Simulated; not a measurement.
# Cu(111) / 1 layer Ni(111) / Cu(111): resistance against film thickness, part 3 of 4

Aim: what a thin film of another metal adds to the resistance, first Cu(111) / 1 layer Ni(111) / Cu(111).

unnamed code; plane-wave DFT, PBE, PAW files, collinear spin; ballistic transport by layer matching (Landauer), zero bias; PAW set soft_1.

So far. Step 6 (With 5 layers, k-mesh 17×17×1, film layers 5): The conductance of the junction is 8.2e14 S/m², 0.92 % under the 8.3e14 S/m² of the last finished run, within the error estimates, leads' steps apart, of 2 and 2.3 %.

## Step 7: With 6 layers, k-mesh 17×17×1, film layers 6

The stack now holds 6 film layers; the k-mesh follows the cell, and the energies span -0.27 to 0.27 eV.

System of this step: Cu(111) / 6 layers Ni(111) / Cu(111). The cell holds 15 atoms: 9 Cu and 6 Ni. Cell: a = 2.556 Å, b = 2.556 Å, c = 30.385 Å, α = 90.0°, β = 90.0°, γ = 120.0°. It derives from Cu and Ni. Regions: lead, 9 atoms (9 Cu); films, 6 atoms (6 Ni). The structure is stacked along c, and the current runs across the ab planes.

input.yaml

```yaml
crystal:
  lattice:
    - [2.5561627297, 0.0, 0.0]
    - [-1.2780813649, 2.2137018601, 0.0]
    - [0.0, 0.0, 30.3847737272]
  atoms:
    - { symbol: Cu, position: [0.0, 0.0, 0.0343444738] }
    - { symbol: Cu, position: [0.3333333333, 0.6666666667, 0.1030334213] }
    - { symbol: Cu, position: [0.6666666667, 0.3333333333, 0.1717223689] }
    - { symbol: Cu, position: [0.0, 0.0, 0.2404113165] }
    - { symbol: Ni, position: [0.3333333333, 0.6666666667, 0.3065724129], spin: 1.0 }
    - { symbol: Ni, position: [0.6666666667, 0.3333333333, 0.3702056582], spin: 1.0 }
    - { symbol: Ni, position: [0.0, 0.0, 0.4338389036], spin: 1.0 }
    - { symbol: Ni, position: [0.3333333333, 0.6666666667, 0.4974721489], spin: 1.0 }
    - { symbol: Ni, position: [0.6666666667, 0.3333333333, 0.5611053942], spin: 1.0 }
    - { symbol: Ni, position: [0.0, 0.0, 0.6247386395], spin: 1.0 }
    - { symbol: Cu, position: [0.3333333333, 0.6666666667, 0.690899736] }
    - { symbol: Cu, position: [0.6666666667, 0.3333333333, 0.7595886835] }
    - { symbol: Cu, position: [0.0, 0.0, 0.8282776311] }
    - { symbol: Cu, position: [0.3333333333, 0.6666666667, 0.8969665787] }
    - { symbol: Cu, position: [0.6666666667, 0.3333333333, 0.9656555262] }
magnetization:
  spin_polarized: true
kpoints:
  mp_grid: { grid: [17, 17, 1] }
hamiltonian:
  xc: pbe
  pseudopotentials: { kind: paw, paw: { folder: soft_1 } }
scf:
  occupations: { method: fermi_dirac, width: 0.1 }
output:
  transmission:
    leads: [[0, 1]]
    kmesh: [32, 32]
    e_range: [-0.27, 0.27]
    de: 0.036
  write_potential: true
  write_density: true
  volumetric_format: npy
```

Command:

```bash
$ dft run input.yaml --threads 4 --pin off --max-ram 15360MiB --backend cpu --events-out ev --progress --plain --runs-dir out
```

Numbers of over 12 decimals in the logs are rounded to 6 here.

Log:

```text
[...]
Crystal: 15 atoms, lattice volume = 171.935 Å³
Basis set: ecut = 420 eV, 3419 PW (Γ)
Bands: 171, of which v1, the nominal top of the filled ones, is band 140 counted from 1 (139 counted from 0)
Symmetry: 12 space group operations
[...]
k-points: 33 of 289
[...]
Starting moments: Σ|m| = 6 μB on 6 of 15 sites
[...]
points     : 102, standing for a mesh of 32 x 32
[...]
filled         : 14.8 meV over the level at which it is neutral
    channels       : 7.880859e-1 up, 7.880859e-1 down
[...]
slowest decay  : 0.0513 /Å at (0.0938, 0.0000)
  junction   : crystal 0 to crystal 0, -0.70 to 27.60 Å
    transmission   : 6.020707e-1 up, 5.720770e-1 down
[...]
resistance     : 3.1533e-4 Ω µm² beyond half of each lead's own
[key lines of the parts left out:]
SCF converged after 26 iterations
Magnetization: 3.3958 μB (141.1979 up, 137.8021 down)
Free energy (F): -94664.982554 eV
Fermi energy:    16.899719 eV
```

Run time: 3.1 min. Hardware: 4 threads of Intel Xeon Platinum 8375C at 2.90GHz (Ice Lake), shared host; peak memory 1.9 GiB.

Numbers from this step:

```yaml
free_energy: -94664.9826 eV
energy_at_zero_smearing: -94664.7738 eV
fermi_energy: 16.90 eV
magnetization: 3.396 μB
absolute_magnetization: 3.944 μB
step_of_the_lead_s_potential: 4.9 meV
conductance_of_the_junction: 8.04e14 S/m²
junction_conductance_per_cell: 0.5875 G₀
estimated_errors_of_the_junction_s_conductance: 0, 0.1, 2, 2, 0.3 % (energy step, band edges, k-mesh, leads' steps, distance from neutral)
area_resistance_that_the_stack_adds_contact_term_taken_off_spin_by_spin: 0.3153 fΩ m²
```

Per spin. Table of transmission, zone mean by energy, zero at the Fermi level:

| energy (eV) | T up | T down |
| --- | --- | --- |
| -0.270 | 0.556 | 0.548 |
| -0.234 | 0.547 | 0.537 |
| -0.198 | 0.571 | 0.557 |
| -0.162 | 0.577 | 0.613 |
| -0.126 | 0.581 | 0.582 |
| -0.090 | 0.590 | 0.571 |
| -0.054 | 0.596 | 0.609 |
| -0.018 | 0.604 | 0.578 |
| 0.018 | 0.602 | 0.572 |
| 0.054 | 0.602 | 0.568 |
| 0.090 | 0.620 | 0.546 |
| 0.126 | 0.631 | 0.533 |
| 0.162 | 0.634 | 0.496 |
| 0.198 | 0.637 | 0.489 |
| 0.234 | 0.641 | 0.504 |
| 0.270 | 0.646 | 0.522 |

The conductance of the junction is 8.0e14 S/m², 2.2 % under the 8.2e14 S/m² of the last finished run, within the error estimates, leads' steps apart, of 2.3 and 2 %.

## Step 8: With 7 layers, k-mesh 17×17×1, film layers 7

The stack now holds 7 film layers; the k-mesh follows the cell, and the energies span -0.27 to 0.27 eV.

System of this step: Cu(111) / 7 layers Ni(111) / Cu(111). The cell holds 15 atoms: 8 Cu and 7 Ni. Cell: a = 2.556 Å, b = 2.556 Å, c = 30.231 Å, α = 90.0°, β = 90.0°, γ = 120.0°. It derives from Cu and Ni. Regions: lead, 8 atoms (8 Cu); films, 7 atoms (7 Ni). The structure is stacked along c, and the current runs across the ab planes.

input.yaml, the sections that differ from step 7:

```yaml
crystal:
  lattice:
    - [2.5561627297, 0.0, 0.0]
    - [-1.2780813649, 2.2137018601, 0.0]
    - [0.0, 0.0, 30.231157359]
  atoms:
    - { symbol: Cu, position: [0.0, 0.0, 0.0345189915] }
    - { symbol: Cu, position: [0.3333333333, 0.6666666667, 0.1035569746] }
    - { symbol: Cu, position: [0.6666666667, 0.3333333333, 0.1725949576] }
    - { symbol: Cu, position: [0.0, 0.0, 0.2416329406] }
    - { symbol: Ni, position: [0.3333333333, 0.6666666667, 0.3081302276], spin: 1.0 }
    - { symbol: Ni, position: [0.6666666667, 0.3333333333, 0.3720868184], spin: 1.0 }
    - { symbol: Ni, position: [0.0, 0.0, 0.4360434092], spin: 1.0 }
    - { symbol: Ni, position: [0.3333333333, 0.6666666667, 0.5], spin: 1.0 }
    - { symbol: Ni, position: [0.6666666667, 0.3333333333, 0.5639565908], spin: 1.0 }
    - { symbol: Ni, position: [0.0, 0.0, 0.6279131816], spin: 1.0 }
    - { symbol: Ni, position: [0.3333333333, 0.6666666667, 0.6918697724], spin: 1.0 }
    - { symbol: Cu, position: [0.6666666667, 0.3333333333, 0.7583670594] }
    - { symbol: Cu, position: [0.0, 0.0, 0.8274050424] }
    - { symbol: Cu, position: [0.3333333333, 0.6666666667, 0.8964430254] }
    - { symbol: Cu, position: [0.6666666667, 0.3333333333, 0.9654810085] }
# magnetization, kpoints, hamiltonian, scf, output: as in step 7
```

Log:

```text
[...]
Crystal: 15 atoms, lattice volume = 171.065 Å³
Basis set: ecut = 420 eV, 3419 PW (Γ)
Bands: 171, of which v1, the nominal top of the filled ones, is band 139 counted from 1 (138 counted from 0)
Symmetry: 12 space group operations
[...]
k-points: 33 of 289
[...]
Starting moments: Σ|m| = 7 μB on 7 of 15 sites
[...]
points     : 102, standing for a mesh of 32 x 32
[...]
filled         : 17.3 meV over the level at which it is neutral
    channels       : 7.880859e-1 up, 7.880859e-1 down
[...]
slowest decay  : 0.0521 /Å at (0.0938, 0.0000)
  junction   : crystal 0 to crystal 0, 0.70 to 28.84 Å
    transmission   : 5.984314e-1 up, 5.686639e-1 down
[...]
resistance     : 3.1946e-4 Ω µm² beyond half of each lead's own
[key lines of the parts left out:]
SCF converged after 26 iterations
Magnetization: 4.0294 μB (141.0147 up, 136.9853 down)
Free energy (F): -93879.513259 eV
Fermi energy:    16.993653 eV
```

Run time: 3.2 min. Hardware: 4 threads; peak memory 1.9 GiB.

Numbers from this step:

```
free energy                                                                : -93879.5133 eV
energy at zero smearing                                                    : -93879.2828 eV
Fermi energy                                                               : 16.99 eV
magnetization                                                              : 4.029 μB
absolute magnetization                                                     : 4.661 μB
step of the lead's potential                                               : 4.8 meV
lead conductance per cell                                                  : 0.7895 G₀
conductance of the junction                                                : 8.01e14 S/m²
junction conductance per cell                                              : 0.5850 G₀
estimated errors of the junction's conductance                             : 0.1, 0.6, 2.1, 2.9, 0.7 % (energy step, band edges, k-mesh, leads' steps, distance from neutral)
area resistance that the stack adds (contact term taken off, spin by spin) : 0.3195 fΩ m²
```

Per spin. Transmission, zone mean against energy, zero at the Fermi level:

| energy (eV) | T up | T down |
| --- | --- | --- |
| -0.270 | 0.559 | 0.553 |
| -0.234 | 0.554 | 0.567 |
| -0.198 | 0.562 | 0.551 |
| -0.162 | 0.573 | 0.535 |
| -0.126 | 0.583 | 0.591 |
| -0.090 | 0.590 | 0.579 |
| -0.054 | 0.597 | 0.554 |
| -0.018 | 0.603 | 0.539 |
| 0.018 | 0.598 | 0.569 |
| 0.054 | 0.619 | 0.612 |
| 0.090 | 0.631 | 0.585 |
| 0.126 | 0.631 | 0.539 |
| 0.162 | 0.633 | 0.470 |
| 0.198 | 0.638 | 0.485 |
| 0.234 | 0.643 | 0.493 |
| 0.270 | 0.651 | 0.491 |

The conductance of the junction is 8.0e14 S/m², 0.44 % under the 8.0e14 S/m² of the last finished run, within the error estimates, leads' steps apart, of 2 and 2.1 %.

## Step 9: With 8 layers, k-mesh 17×17×1, film layers 8

The stack now holds 8 film layers; the k-mesh follows the cell, and the energies span -0.27 to 0.27 eV.

System of this step: Cu(111) / 8 layers Ni(111) / Cu(111). The cell holds 18 atoms: 10 Cu and 8 Ni. Its edges and angles: a = 2.556 Å, b = 2.556 Å, c = 36.339 Å, α = 90.0°, β = 90.0°, γ = 120.0°. It derives from Cu and Ni. Regions: lead, 10 atoms (10 Cu); films, 8 atoms (8 Ni). The structure is stacked along c, and the current runs across the ab planes.

input.yaml, the sections that differ from step 8:

```yaml
crystal:
  lattice:
    - [2.5561627297, 0.0, 0.0]
    - [-1.2780813649, 2.2137018601, 0.0]
    - [0.0, 0.0, 36.3388353781]
  atoms:
    - { symbol: Cu, position: [0.0, 0.0, 0.0287171852] }
    - { symbol: Cu, position: [0.3333333333, 0.6666666667, 0.0861515555] }
    - { symbol: Cu, position: [0.6666666667, 0.3333333333, 0.1435859259] }
    - { symbol: Cu, position: [0.0, 0.0, 0.2010202962] }
    - { symbol: Ni, position: [0.3333333333, 0.6666666667, 0.2563409999], spin: 1.0 }
    - { symbol: Ni, position: [0.6666666667, 0.3333333333, 0.309548037], spin: 1.0 }
    - { symbol: Ni, position: [0.0, 0.0, 0.3627550741], spin: 1.0 }
    - { symbol: Ni, position: [0.3333333333, 0.6666666667, 0.4159621111], spin: 1.0 }
    - { symbol: Ni, position: [0.6666666667, 0.3333333333, 0.4691691482], spin: 1.0 }
    - { symbol: Ni, position: [0.0, 0.0, 0.5223761853], spin: 1.0 }
    - { symbol: Ni, position: [0.3333333333, 0.6666666667, 0.5755832223], spin: 1.0 }
    - { symbol: Ni, position: [0.6666666667, 0.3333333333, 0.6287902594], spin: 1.0 }
    - { symbol: Cu, position: [0.0, 0.0, 0.6841109631] }
    - { symbol: Cu, position: [0.3333333333, 0.6666666667, 0.7415453334] }
    - { symbol: Cu, position: [0.6666666667, 0.3333333333, 0.7989797038] }
    - { symbol: Cu, position: [0.0, 0.0, 0.8564140741] }
    - { symbol: Cu, position: [0.3333333333, 0.6666666667, 0.9138484445] }
    - { symbol: Cu, position: [0.6666666667, 0.3333333333, 0.9712828148] }
# magnetization, kpoints, hamiltonian, scf, output: as in step 8
```

Log:

```text
[...]
Crystal: 18 atoms, lattice volume = 205.626 Å³
Basis set: ecut = 420 eV, 4111 PW (Γ)
Bands: 206, of which v1, the nominal top of the filled ones, is band 167 counted from 1 (166 counted from 0)
Symmetry: 12 space group operations
[...]
k-points: 33 of 289
[...]
Starting moments: Σ|m| = 8 μB on 8 of 18 sites
[...]
points     : 102, standing for a mesh of 32 x 32
[...]
filled         : 16.2 meV over the level at which it is neutral
    channels       : 7.880859e-1 up, 7.880859e-1 down
[...]
slowest decay  : 0.0519 /Å at (0.0938, 0.0000)
  junction   : crystal 0 to crystal 0, -1.39 to 32.86 Å
    transmission   : 5.922258e-1 up, 6.072086e-1 down
[...]
resistance     : 3.0073e-4 Ω µm² beyond half of each lead's own
[key lines of the parts left out:]
SCF converged after 28 iterations
Magnetization: 4.6644 μB (169.3322 up, 164.6678 down)
Free energy (F): -112969.605203 eV
Fermi energy:    16.969164 eV
```

Run time: 4.8 min. Hardware: 4 threads; peak memory 2.6 GiB; 18 min of CPU time.

This step gave:

| Quantity | Value |
| --- | --- |
| free energy | -112969.6052 eV |
| energy at zero smearing | -112969.3372 eV |
| Fermi energy | 16.97 eV |
| magnetization | 4.664 μB |
| absolute magnetization | 5.379 μB |
| step of the lead's potential | 2.9 meV |
| lead conductance per cell | 0.7894 G₀ |
| conductance of the junction | 8.16e14 S/m² |
| junction conductance per cell | 0.5957 G₀ |
| estimated errors of the junction's conductance | 0.3, 0.5, 2.1, 1.6, 0.1 % (energy step, band edges, k-mesh, leads' steps, distance from neutral) |
| area resistance that the stack adds (contact term taken off, spin by spin) | 0.3007 fΩ m² |

Per spin. Transmission, zone mean against energy, zero at the Fermi level:

| energy (eV) | T up | T down |
| --- | --- | --- |
| -0.270 | 0.546 | 0.529 |
| -0.234 | 0.533 | 0.526 |
| -0.198 | 0.560 | 0.550 |
| -0.162 | 0.571 | 0.530 |
| -0.126 | 0.574 | 0.548 |
| -0.090 | 0.583 | 0.589 |
| -0.054 | 0.591 | 0.596 |
| -0.018 | 0.597 | 0.611 |
| 0.018 | 0.592 | 0.607 |
| 0.054 | 0.612 | 0.554 |
| 0.090 | 0.614 | 0.538 |
| 0.126 | 0.627 | 0.532 |
| 0.162 | 0.640 | 0.512 |
| 0.198 | 0.643 | 0.487 |
| 0.234 | 0.650 | 0.484 |
| 0.270 | 0.643 | 0.502 |

The conductance of the junction is 8.2e14 S/m², 1.8 % over the 8.0e14 S/m² of the last finished run, within the error estimates, leads' steps apart, of 2.1 and 2.1 %.

## Step 10: With 9 layers, k-mesh 17×17×1, film layers 9

The stack now holds 9 film layers; the k-mesh follows the cell, and the energies span -0.27 to 0.27 eV.

System of this step: Cu(111) / 9 layers Ni(111) / Cu(111). The cell holds 18 atoms: 9 Cu and 9 Ni. Its edges and angles: a = 2.556 Å, b = 2.556 Å, c = 36.185 Å, α = 90.0°, β = 90.0°, γ = 120.0°. It derives from Cu and Ni. Regions: lead, 9 atoms (9 Cu); films, 9 atoms (9 Ni). The structure is stacked along c, and the current runs across the ab planes.

input.yaml, the sections that differ from step 9:

```yaml
crystal:
  lattice:
    - [2.5561627297, 0.0, 0.0]
    - [-1.2780813649, 2.2137018601, 0.0]
    - [0.0, 0.0, 36.1852190098]
  atoms:
    - { symbol: Cu, position: [0.0, 0.0, 0.0288390977] }
    - { symbol: Cu, position: [0.3333333333, 0.6666666667, 0.086517293] }
    - { symbol: Cu, position: [0.6666666667, 0.3333333333, 0.1441954883] }
    - { symbol: Cu, position: [0.0, 0.0, 0.2018736836] }
    - { symbol: Ni, position: [0.3333333333, 0.6666666667, 0.2574292391], spin: 1.0 }
    - { symbol: Ni, position: [0.6666666667, 0.3333333333, 0.3108621549], spin: 1.0 }
    - { symbol: Ni, position: [0.0, 0.0, 0.3642950707], spin: 1.0 }
    - { symbol: Ni, position: [0.3333333333, 0.6666666667, 0.4177279865], spin: 1.0 }
    - { symbol: Ni, position: [0.6666666667, 0.3333333333, 0.4711609023], spin: 1.0 }
    - { symbol: Ni, position: [0.0, 0.0, 0.5245938182], spin: 1.0 }
    - { symbol: Ni, position: [0.3333333333, 0.6666666667, 0.578026734], spin: 1.0 }
    - { symbol: Ni, position: [0.6666666667, 0.3333333333, 0.6314596498], spin: 1.0 }
    - { symbol: Ni, position: [0.0, 0.0, 0.6848925656], spin: 1.0 }
    - { symbol: Cu, position: [0.3333333333, 0.6666666667, 0.7404481211] }
    - { symbol: Cu, position: [0.6666666667, 0.3333333333, 0.7981263164] }
    - { symbol: Cu, position: [0.0, 0.0, 0.8558045117] }
    - { symbol: Cu, position: [0.3333333333, 0.6666666667, 0.913482707] }
    - { symbol: Cu, position: [0.6666666667, 0.3333333333, 0.9711609023] }
# magnetization, kpoints, hamiltonian, scf, output: as in step 9
```

Log:

```text
[...]
Crystal: 18 atoms, lattice volume = 204.757 Å³
Basis set: ecut = 420 eV, 4099 PW (Γ)
Bands: 206, of which v1, the nominal top of the filled ones, is band 167 counted from 1 (166 counted from 0)
Symmetry: 12 space group operations
[...]
k-points: 33 of 289
[...]
Starting moments: Σ|m| = 9 μB on 9 of 18 sites
[...]
points     : 102, standing for a mesh of 32 x 32
[...]
filled         : 16.4 meV over the level at which it is neutral
    channels       : 7.880859e-1 up, 7.880859e-1 down
[...]
slowest decay  : 0.0522 /Å at (0.0938, 0.0000)
  junction   : crystal 0 to crystal 0, -0.70 to 33.40 Å
    transmission   : 6.006157e-1 up, 5.730293e-1 down
[...]
resistance     : 3.2093e-4 Ω µm² beyond half of each lead's own
[key lines of the parts left out:]
SCF converged after 28 iterations
Magnetization: 5.2917 μB (169.1458 up, 163.8542 down)
Free energy (F): -112184.136736 eV
Fermi energy:    17.047477 eV
```

Elapsed: 4.5 min, on 4 threads; peak memory 2.5 GiB.

This step gave:

| Quantity | Value |
| --- | --- |
| free energy | -112184.1367 eV |
| energy at zero smearing | -112183.8480 eV |
| Fermi energy | 17.05 eV |
| magnetization | 5.292 μB |
| absolute magnetization | 6.094 μB |
| step of the lead's potential | 5 meV |
| conductance of the junction | 8.02e14 S/m² |
| junction conductance per cell | 0.5856 G₀ |
| estimated errors of the junction's conductance | 0.2, 0.3, 2.3, 2.3, 0.2 % (energy step, band edges, k-mesh, leads' steps, distance from neutral) |
| area resistance that the stack adds (contact term taken off, spin by spin) | 0.3209 fΩ m² |

Per spin. Transmission, zone mean against energy, zero at the Fermi level:

| energy (eV) | T up | T down |
| --- | --- | --- |
| -0.270 | 0.551 | 0.512 |
| -0.234 | 0.545 | 0.533 |
| -0.198 | 0.567 | 0.526 |
| -0.162 | 0.571 | 0.536 |
| -0.126 | 0.575 | 0.567 |
| -0.090 | 0.581 | 0.588 |
| -0.054 | 0.585 | 0.595 |
| -0.018 | 0.590 | 0.605 |
| 0.018 | 0.601 | 0.573 |
| 0.054 | 0.598 | 0.546 |
| 0.090 | 0.616 | 0.545 |
| 0.126 | 0.629 | 0.551 |
| 0.162 | 0.634 | 0.543 |
| 0.198 | 0.632 | 0.518 |
| 0.234 | 0.637 | 0.494 |
| 0.270 | 0.633 | 0.490 |

The conductance of the junction is 8.0e14 S/m², 1.7 % under the 8.2e14 S/m² of the last finished run, within the error estimates, leads' steps apart, of 2.1 and 2.3 %.

(Part 3 of 4 ends here.)

[Logs are printed without paths, hosts, clocks, repeated set-up lines and the standing remarks that a program may print on its own settings, such as how far it seeks lower states.]

[Hosts, paths, dates, database ids (printed as entryN), source tags and the programs' standing remarks are cut or masked in the printed files.]
